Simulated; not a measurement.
Records of electronic-structure calculations.

```xyz
33
Lattice="2.751 0.000 0.000 0.000 2.751 0.000 0.000 0.000 82.137" Properties=species:S:1:pos:R:3 subject="Pd(100) / 5.0 Å / 7 layers Pt(100) / 4.5 Å / Pd(100): current against voltage" method="plane-wave DFT, PBE, PAW files; density and current solved under bias between two reservoirs (Landauer), atoms on ideal sites; PAW set soft_1" program="unnamed code" settings_of_one_run="cutoff 420 eV, 7×7×1 k-mesh, Fermi-Dirac occupations, smearing width 0.1 eV, lead face Pd(100), film Pt(100), film layers 7, gap left 5 Å, gap right 4.5 Å, PAW set soft 1" cost="2 runs, 36 min in all on 4 threads of Arm Neoverse V1, shared host (the runs of this entry)" notes="The program’s warnings: xc potential rough in thin density. On every other k-point the current without the probe differs by up to 67 % (at 0.5 V), so these currents give the order of magnitude alone. Spin-orbit coupling is left out, which matters for Pt." conductance_at_0_v_with_the_probe="3.4e13 S/m²" current_density_at_0p5_v_with_the_probe="2.06e13 A/m²" voltage_drop_at_0p5_v_with_the_probe="0.496 V"
Pd    0.000    0.000    7.000
Pd    1.375    1.375    8.945
Pd    0.000    0.000   10.890
Pd    1.375    1.375   12.835
Pd    0.000    0.000   14.780
Pd    1.375    1.375   16.724
Pd    0.000    0.000   18.669
Pd    1.375    1.375   20.614
Pd    0.000    0.000   22.559
Pd    1.375    1.375   24.504
Pd    0.000    0.000   26.449
Pd    1.375    1.375   28.394
Pd    0.000    0.000   30.339
Pt    1.375    1.375   35.339
Pt    0.000    0.000   37.332
Pt    1.375    1.375   39.325
Pt    0.000    0.000   41.319
Pt    1.375    1.375   43.312
Pt    0.000    0.000   45.305
Pt    1.375    1.375   47.299
Pd    0.000    0.000   51.799
Pd    1.375    1.375   53.743
Pd    0.000    0.000   55.688
Pd    1.375    1.375   57.633
Pd    0.000    0.000   59.578
Pd    1.375    1.375   61.523
Pd    0.000    0.000   63.468
Pd    1.375    1.375   65.413
Pd    0.000    0.000   67.358
Pd    1.375    1.375   69.303
Pd    0.000    0.000   71.248
Pd    1.375    1.375   73.192
Pd    0.000    0.000   75.137
```

[Logs are printed without paths, hosts, clocks, repeated set-up lines and the standing remarks that a program may print on its own settings, such as how far it seeks lower states.]

[Hosts, paths, dates, database ids (printed as entryN), source tags and the programs' standing remarks are cut or masked in the printed files.]
